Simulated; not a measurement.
Records of electronic-structure calculations.

```cif
data_tiznse3
_symmetry_space_group_name_H-M 'Pm-3m'
_symmetry_Int_Tables_number 221
_cell_length_a 4.9564
_cell_length_b 4.9564
_cell_length_c 4.9564
_cell_angle_alpha 90.000
_cell_angle_beta 90.000
_cell_angle_gamma 90.000
_cell_volume 121.76
loop_
_atom_site_label
_atom_site_type_symbol
_atom_site_symmetry_multiplicity
_atom_site_Wyckoff_symbol
_atom_site_fract_x
_atom_site_fract_y
_atom_site_fract_z
_atom_site_occupancy
Zn1 Zn 1 a 0.00000 0.00000 0.00000 1
Ti1 Ti 1 b 0.50000 0.50000 0.50000 1
Se1 Se 3 c 0.50000 0.50000 0.00000 1
_calc_subject 'TiZnSe3 (model cell, started as cubic perovskite with Ti in the octahedra): from the cell to its phonons'
_calc_method 'DFT PBE, scalar-relativistic, plane waves, PAW; PAW set soft_1'
_calc_program 'unnamed code'
_calc_settings_of_one_run 'cutoff 420 eV, 8×8×8 k-mesh, 2×2×2 q-mesh, Methfessel-Paxton occupations, smearing width 0.2 eV, PAW set soft 1'
_calc_cost '4 runs, 10 min in all on 4 threads of Arm Neoverse V1, shared host (the runs of this entry)'
_calc_notes 'The structure was built from a prototype and need not be the compound’s stable phase. The program’s warnings: vibrations at or below zero. With no gap, or one that is small against the smearing, the frequencies hang on the k mesh and the smearing, most of all near Kohn anomalies. The starting cell was built on a prototype and not taken from a measurement, so the phase need not exist. These are harmonic frequencies at zero temperature: anharmonic shifts, linewidths and thermal expansion are left out.'
_calc_space_group_after_relaxation_within_0p01_a 'Pm-3m'
_calc_volume_per_atom '24.4 Å³'
_calc_electronic_character 'no gap on this mesh'
_calc_highest_optical_mode_at_the_zone_centre_no_lo_to_term '195 cm⁻¹'
_calc_lowest_optical_zone_centre_mode '-144 cm⁻¹'
_calc_lowest_mode_on_the_q_mesh_acoustic_modes_at_gamma_apart '-144 cm⁻¹'
_calc_highest_frequency_on_the_path_or_at_a_solved_wavevector '252 cm⁻¹'
_calc_imaginary_modes_on_the_2x2x2_q_mesh 'yes'
```

[Logs are printed without paths, hosts, clocks, repeated set-up lines and the standing remarks that a program may print on its own settings, such as how far it seeks lower states.]

[Hosts, paths, dates, database ids (printed as entryN), source tags and the programs' standing remarks are cut or masked in the printed files.]
